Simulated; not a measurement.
# LaBi (model cell, started as CsCl type): following an unstable mode

Which phase does LaBi (model cell, started as CsCl type) fall into along its unstable mode, and how much energy does it gain?

Method: DFT PBEsol, scalar-relativistic, plane waves, PAW.

Report form: the programs' logs are mostly left out.

The structure was built from a prototype and need not be the compound's stable phase.

## 1. The starting structure

It takes space group Pm-3m (No. 221, cubic). The conventional cell has a = 3.981 Å, b = 3.981 Å, c = 3.981 Å, α = 90.00°, β = 90.00°, γ = 90.00°. Nearest to La lie 8 Bi at 3.45 Å. Nearest to Bi lie 8 La at 3.45 Å. Farther neighbours are not listed.

## 2. The dispersion

The cell comes from relaxations at this level that are not shown. Stability and thermal properties need the whole zone. Linear response on a 4×4×4 q mesh gives force constants as far as a supercell of that size would.

Input file input.yaml:

```yaml
crystal:
  lattice:
    - [3.9810793579, 0.0, 0.0]
    - [0.0, 3.9810793579, 0.0]
    - [0.0, 0.0, 3.9810793579]
  atoms:
    - { symbol: La, position: [0.0, 0.0, 0.0] }
    - { symbol: Bi, position: [0.5, 0.5, 0.5] }
kpoints:
  mp_grid: { grid: [12, 12, 12] }
hamiltonian:
  xc: pbesol
scf:
  occupations: { method: methfessel_paxton, width: 0.15 }
output:
  eigenvalues: true
phonons:
  method: dfpt
  qmesh: [4, 4, 4]
  temperatures: { t_max: 1000, t_step: 50 }
  qpath:
    path:
      - [[0.0, 0.0, 0.0], [0.0, 0.5, 0.0], [0.5, 0.5, 0.0], [0.0, 0.0, 0.0], [0.5, 0.5, 0.5], [0.0, 0.5, 0.0]]
      - [[0.5, 0.5, 0.5], [0.5, 0.5, 0.0]]
    npoints: 10
```

Launch:

```
$ dft run input.yaml --threads 4 --pin off --max-ram 7168MiB --backend cpu --events-out ev --progress --plain --runs-dir out
```

It took 8.3 min on 4 threads of Arm Neoverse V2, shared host; peak memory 3.1 GiB.

This step gave:

```yaml
volume_per_atom: 31.55 Å³
gap_on_the_k_mesh: 0 eV
sum_rule_residual_before_enforcement: 4.73e-5 eV/Å²
lowest_frequency_on_the_path: -53.79 cm⁻¹
point_group: m-3m
highest_frequency_on_the_path_or_at_a_solved_wavevector: 117.9 cm⁻¹
highest_optical_mode_at_the_zone_centre_no_lo_to_term: 79.62 cm⁻¹
lowest_optical_zone_centre_mode: 79.62 cm⁻¹
lowest_mode_on_the_q_mesh_acoustic_modes_at_gamma_apart: -53.79 cm⁻¹
```

Frequencies (cm⁻¹) solved at each irreducible wavevector; negative means imaginary. Frequencies by wavevector, by row:

| q in reciprocal lattice units | star | mode 1 | mode 2 | mode 3 | mode 4 | mode 5 | mode 6 |
| --- | --- | --- | --- | --- | --- | --- | --- |
| 0 0 0 | 1 | 0 | 0 | 0 | 79.6 | 79.6 | 79.6 |
| 0 0 0.25 | 6 | -29.7 | -29.7 | 56 | 68.9 | 68.9 | 88.6 |
| 0 0 -0.5 | 3 | -53.8 | -53.8 | 58.9 | 58.9 | 83.3 | 86.1 |
| 0 0.25 0.25 | 12 | -41 | 35.6 | 59.9 | 68.5 | 75.2 | 102.2 |
| 0 0.25 -0.5 | 12 | -42.9 | 48.2 | 53.8 | 56.2 | 94.9 | 106.4 |
| 0 -0.5 -0.5 | 3 | -53.2 | 35.4 | 50.4 | 50.4 | 117.9 | 117.9 |
| 0.25 0.25 0.25 | 8 | 42.9 | 42.9 | 57.2 | 79.9 | 90.7 | 90.7 |
| 0.25 0.25 -0.5 | 12 | 44.9 | 48.7 | 55.2 | 70.7 | 96.3 | 108.3 |
| 0.25 -0.5 -0.5 | 6 | 55.9 | 55.9 | 58.9 | 60.8 | 105.3 | 105.3 |
| -0.5 -0.5 -0.5 | 1 | 75.3 | 75.3 | 75.3 | 85 | 85 | 85 |

Interpolated from a 4×4×4 q mesh. Phonon branches along the path, in cm⁻¹:

| point | branch 1 | branch 2 | branch 3 | branch 4 | branch 5 | branch 6 |
| --- | --- | --- | --- | --- | --- | --- |
| Γ | 0 | 0 | 0 | 80 | 80 | 80 |
| halfway | -30 | -30 | 56 | 69 | 69 | 89 |
| X | -54 | -54 | 59 | 59 | 83 | 86 |
| halfway | -43 | 48 | 54 | 56 | 95 | 106 |
| M | -53 | 35 | 50 | 50 | 118 | 118 |
| halfway | -41 | 36 | 60 | 68 | 75 | 102 |
| Γ | 0 | 0 | 0 | 80 | 80 | 80 |
| halfway | 43 | 43 | 57 | 80 | 91 | 91 |
| R | 75 | 75 | 75 | 85 | 85 | 85 |
| halfway | 45 | 49 | 55 | 71 | 96 | 108 |
| X | -54 | -54 | 59 | 59 | 83 | 86 |
| jump to R | 75 | 75 | 75 | 85 | 85 | 85 |
| halfway | 56 | 56 | 59 | 61 | 105 | 105 |
| M | -53 | 35 | 50 | 50 | 118 | 118 |

Symmetry leaves 10 wavevectors to solve. The lowest mode among them, the acoustic zeros apart, lies at q = (0, 0, -0.5) and is imaginary, 53.8i cm⁻¹, so the energy falls along it.

## 3. The mode frozen in, largest atomic shift 0 Å

The mode followed lies at q = (0, -0.5, -0.5) with frequency 53.2i cm⁻¹, one of the unstable modes though not the softest. At small amplitude the distorted cell has space group no. 129 by a symmetry search on the positions. The undistorted cell that holds it gives the zero of energy on the same k mesh.

System of this step: LaBi (model cell, started as CsCl type). Symmetry: Pm-3m, No. 221, cubic system. The conventional cell has a = 3.981 Å, b = 3.981 Å, c = 3.981 Å, α = 90.00°, β = 90.00°, γ = 90.00°. Nearest to La lie 8 Bi at 3.45 Å. Bi has 8 La at 3.45 Å nearest. Farther neighbours are not listed.

Input file input.yaml:

```yaml
crystal:
  lattice:
    - [-3.9810793579, 0.0, 0.0]
    - [0.0, -3.9810793579, -3.9810793579]
    - [0.0, -3.9810793579, 3.9810793579]
  atoms:
    - { symbol: La, position: [0.0, 0.5, 0.5] }
    - { symbol: La, position: [0.0, 1.0, 1.0] }
    - { symbol: Bi, position: [0.5, 0.0, 0.5] }
    - { symbol: Bi, position: [0.5, 0.5, 0.0] }
kpoints:
  mp_grid: { grid: [10, 8, 8] }
hamiltonian:
  xc: pbesol
scf:
  occupations: { method: methfessel_paxton, width: 0.15 }
output:
  forces: true
  stress: true
  eigenvalues: true
```

Elapsed: 5.3 s, on 4 threads; peak memory 0.61 GiB.

Numbers from this step:

* pressure: 0.04339 GPa
* energy from the undistorted cell: 0 meV/atom

The run ends at a pressure of 0.04 GPa.

## 4. The mode frozen in, largest atomic shift 0.22 Å

The atoms are moved along the unstable eigenvector, the largest shift by 0.22 Å, with the cell fixed.

input.yaml, the sections that differ from step 3:

```yaml
crystal:
  lattice:
    - [-3.9810793579, 0.0, 0.0]
    - [0.0, -3.9810793579, -3.9810793579]
    - [0.0, -3.9810793579, 3.9810793579]
  atoms:
    - { symbol: La, position: [0.0552613953, 0.5, 0.5] }
    - { symbol: La, position: [-0.0552613953, 1.0, 1.0] }
    - { symbol: Bi, position: [0.5, 0.0, 0.5] }
    - { symbol: Bi, position: [0.5, 0.5, 0.0] }
# kpoints, hamiltonian, scf, output: as in step 3
```

Elapsed: 5.3 s, on 4 threads; peak memory 0.61 GiB; 21 s of CPU time.

Numbers from this step:

* pressure: 0.2618 GPa
* energy from the undistorted cell: -10.17 meV/atom

The energy, extrapolated to zero smearing, is -10.17 meV/atom against the undistorted cell.

The run ends at a pressure of 0.26 GPa, with forces up to 0.058 eV/Å.

## 5. Energy along the mode, all amplitudes (two of the runs are shown above)

An imaginary frequency means negative curvature, so the energy should fall and then rise again as anharmonic terms take over.

Numbers from this step:

| Quantity | Value |
| --- | --- |
| depth at the lowest point sampled | 10.17 meV/atom |
| largest atomic shift at that point | 0.22 Å |

Energy from the parent against largest atomic shift:

| largest atomic shift (Å) | energy from the parent (meV/atom) |
| --- | --- |
| 0.000 | 0 |
| 0.040 | -0.569 |
| 0.080 | -2.42 |
| 0.140 | -6.32 |
| 0.220 | -10.2 |
| 0.320 | -10.1 |
| 0.450 | 2.8 |
| 0.600 | 42.2 |

Displacement at unit largest shift by atom:

| atom | x (Å) | y (Å) | z (Å) | size |
| --- | --- | --- | --- | --- |
| La1 | -1.00 | 0.00 | 0.00 | 1.00 |
| La2 | 1.00 | 0.00 | 0.00 | 1.00 |
| Bi3 | 0.00 | 0.00 | 0.00 | 0.00 |
| Bi4 | 0.00 | 0.00 | 0.00 | 0.00 |

The lowest of the steps tried is at 0.22 Å, 10.2 meV/atom below the parent; the bottom of the well need not coincide with a step.

## 6. Relaxation from the frozen mode

Starting from the lowest point found, all atoms and the cell are let go, so that strain and other modes of the same symmetry can join in.

Changes to input.yaml since step 4:

```diff
@@ -20 +20,6 @@
   eigenvalues: true
+relax:
+  adjacent_minimum: "off"
+  f_tol: 0.002
+  max_steps: 120
+  cell: { stress_tol: 0.03 }
```

The job ended after 63 s (4 threads; peak memory 0.64 GiB).

The steps of the relaxation:

| step | energy less that of the first step (eV) | largest force component (eV/Å) | pressure (GPa) | volume (Å³) |
| --- | --- | --- | --- | --- |
| 1 | 0.0000 | 0.0578 | 0.26 | 126.19 |
| 2 | -0.0292 | 0.1203 | -0.20 | 127.05 |
| 3 | -0.0882 | 0.1180 | -0.10 | 126.35 |
| 4 | -0.2128 | 0.0580 | 0.34 | 124.66 |
| 5 | -0.2143 | 0.1495 | 0.46 | 124.00 |
| 6 | -0.2444 | 0.0265 | -0.44 | 125.75 |
| 7 | -0.2477 | 0.0263 | 0.10 | 124.45 |
| 8 | -0.2491 | 0.0166 | 0.06 | 124.40 |
| 9 | -0.2493 | 0.0012 | 0.00 | 124.43 |
| 10* | -0.2495 | 0.0012 | 0.01 | 124.43 |

Relaxation steps marked * repeat the geometry before them on a plane-wave basis chosen anew for their cell, so energy and pressure can jump there.

Forces are held to the 16 operations that the run works with; a distortion that breaks them can't arise in this run.

| cell as run | before | after | change |
| --- | --- | --- | --- |
| a (Å) | 3.981 | 3.514 | -11.7 % |
| b (Å) | 5.630 | 5.951 | +5.7 % |
| c (Å) | 5.630 | 5.951 | +5.7 % |
| volume (Å³/atom) | 31.55 | 31.11 | -1.4 % |

The atoms that moved most (Å, as changes of fractional coordinates times the final cell):

| atom | dx | dy | dz | length |
| --- | --- | --- | --- | --- |
| La1 | -0.087 | 0.000 | 0.000 | 0.087 |
| La2 | 0.087 | 0.000 | 0.000 | 0.087 |

This step gave:

```
pressure        : 0.008036 GPa
volume per atom : 31.11 Å³
```

The distorted start has space group P4/nmm; the relaxation ends in P4/nmm.

## 7. The new phase in its own primitive cell

The relaxed structure is symmetrised, reduced to its primitive cell and relaxed tightly, as its phonons need.

input.yaml, the sections that differ from step 6:

```yaml
crystal:
  lattice:
    - [5.9507144855, 0.0, 0.0]
    - [0.0, 5.9507144855, 0.0]
    - [0.0, 0.0, 3.5137514701]
  atoms:
    - { symbol: La, position: [0.5, 0.0, 0.0799897919] }
    - { symbol: La, position: [0.0, 0.5, 0.9200102081] }
    - { symbol: Bi, position: [0.0, 0.0, 0.5] }
    - { symbol: Bi, position: [0.5, 0.5, 0.5] }
kpoints:
  mp_grid: { grid: [6, 6, 10] }
relax:
  adjacent_minimum: "off"
  f_tol: 0.001
  max_steps: 60
  cell: { stress_tol: 0.01 }
# hamiltonian, scf, output: as in step 6
```

Elapsed: 14 s, on 4 threads; peak memory 0.57 GiB.

Little changed from the start: no atom moved by 0.005 Å and no cell edge by 0.1 %.

This step gave:

- pressure: -0.002586 GPa

The largest force component left is 0.81 meV/Å and the pressure is -0.003 GPa, within the tolerances set. The cell now holds 31.11 Å³/atom.

## 8. Modes of the new phase, k-mesh 6×6×10

A relaxed structure may still be a saddle point, so its zone-centre modes are computed. No field response is asked, since the mesh shows no gap.

input.yaml, the sections that differ from step 7:

```yaml
crystal:
  lattice:
    - [5.9499746037, 0.0, 0.0]
    - [0.0, 5.9499746037, 0.0]
    - [0.0, 0.0, 3.5155228457]
  atoms:
    - { symbol: La, position: [0.5, 0.0, 0.0807842049] }
    - { symbol: La, position: [0.0, 0.5, 0.9192157951] }
    - { symbol: Bi, position: [0.0, 0.0, 0.5] }
    - { symbol: Bi, position: [0.5, 0.5, 0.5] }
output:
  eigenvalues: true
phonons:
  method: dfpt
# kpoints, hamiltonian, scf: as in step 7
# relax: removed
```

It took 48 s on 4 threads; peak memory 1.8 GiB.

This step gave:

| Quantity | Value |
| --- | --- |
| sum-rule residual before enforcement | 2.18e-5 eV/Å² |
| point group | 4/mmm |
| highest optical mode at the zone centre (no LO-TO term) | 115.9 cm⁻¹ |
| lowest optical zone-centre mode | 33.77 cm⁻¹ |

Patterns of degenerate modes are one choice out of their space. Modes at Γ, with each element's share of the kinetic energy:

| mode | frequency (cm⁻¹) | symmetry | La % | Bi % |
| --- | --- | --- | --- | --- |
| 1 | 0.0 | acoustic | 40 | 60 |
| 2 | 0.0 | acoustic | 40 | 60 |
| 3 | 0.0 | acoustic | 40 | 60 |
| 4 | 33.8 | B1g | 0 | 100 |
| 5 | 50.9 | A1g | 100 | 0 |
| 6 | 52.3 | Eg | 35 | 65 |
| 7 | 52.3 | Eg | 35 | 65 |
| 8 | 72.2 | A2u | 60 | 40 |
| 9 | 107.8 | Eu | 60 | 40 |
| 10 | 107.8 | Eu | 60 | 40 |
| 11 | 115.9 | Eg | 65 | 35 |
| 12 | 115.9 | Eg | 65 | 35 |

Displacements in mode 4 (33.8 cm⁻¹), the largest set to 1:
```
La1  0.00  0.00  0.00
La2  0.00  0.00  0.00
Bi3  0.00  0.00  1.00
Bi4  0.00  0.00 -1.00
```

Displacements in mode 10 (107.8 cm⁻¹), the largest set to 1:
```
La1  0.00  1.00  0.00
La2  0.00  1.00  0.00
Bi3  0.00 -0.66  0.00
Bi4  0.00 -0.66  0.00
```

Before it was imposed, the acoustic sum rule was missed by 2.2e-5 eV/Å². Small misses are needed for a sound result but don't prove that mesh and cutoff are converged. The lowest optical mode is real, 33.8 cm⁻¹.

## 9. The phases reached

The phases reached along the modes that were followed are set side by side.

Energies are those of the first relaxation, on the mesh of the frozen mode; space group, volume and gap are those of the last relaxation. Phases, by row:

| mode frozen in | space group | energy from parent (meV/atom) | volume (Å³/atom) | gap on mesh (eV) | lowest zone-centre optical mode (cm⁻¹) | largest shift (Å) |
| --- | --- | --- | --- | --- | --- | --- |
| parent | Pm-3m | 0 | 31.55 | 0 | – | – |
| q = (0, 0, -0.5), 54i cm⁻¹ | Cmcm | -43.12 | 32.25 | 0 | 18.6 | 0.315 |
| q = (0, 0, -0.5), 54i cm⁻¹ | P4/mmm | -69.91 | 30.9 | 0 | 58.5 | 0 |
| q = (0, 0, -0.5), 54i cm⁻¹ | P4/mmm | -69.91 | 30.9 | 0 | 58.5 | 0.002 |
| q = (0, -0.5, -0.5), 53i cm⁻¹ | P4/nmm | -72.42 | 31.11 | 0 | 33.8 | 0.281 |

## 10. What came out

| Quantity | Value |
| --- | --- |
| unstable mode of the parent | q = (0, -0.5, -0.5), 53i cm⁻¹ |
| depth at the lowest point sampled | 10.2 meV/atom |
| largest atomic shift at that point | 0.22 Å |
| space group reached (within 0.01 Å) | P4/nmm |
| energy gained over the parent (first relaxation, on the mesh of the frozen mode) | 72.4 meV/atom |
| volume per atom, phase reached | 31.1 Å³ |
| lowest optical zone-centre mode, phase reached | 33.8 cm⁻¹ |
| highest optical mode at the zone centre (no LO-TO term), phase reached | 116 cm⁻¹ |

**Reading.** Along this mode the structure falls into P4/nmm, 72.4 meV/atom below the parent. At the parent's cell the well is 10.17 meV/atom deep on the steps tried, with its lowest point at a shift of 0.22 Å. Relaxing atoms and cell changes the gain by +62.26 meV/atom against the lowest step (energies at zero smearing). Most of the total comes from this relaxation. The new phase has no imaginary mode at the zone centre of its cell; other wavevectors were not checked. Of the 4 patterns followed to their end from this parent, this one reaches the lowest energy. Each path keeps the symmetry of its pattern, so a lower phase may lie along a pattern not tried. With no gap, or one that is small against the smearing, the frequencies hang on the k mesh and the smearing, most of all near Kohn anomalies. Spin-orbit coupling is left out, which can matter for the heavy elements here. A phonon run warned that its eigensolver left some bands unconverged in a pass. The starting cell was built on a prototype and not taken from a measurement, so the phase need not exist.

[Logs are printed without paths, hosts, clocks, repeated set-up lines and the standing remarks that a program may print on its own settings, such as how far it seeks lower states.]

[Hosts, paths, dates, database ids (printed as entryN), source tags and the programs' standing remarks are cut or masked in the printed files.]
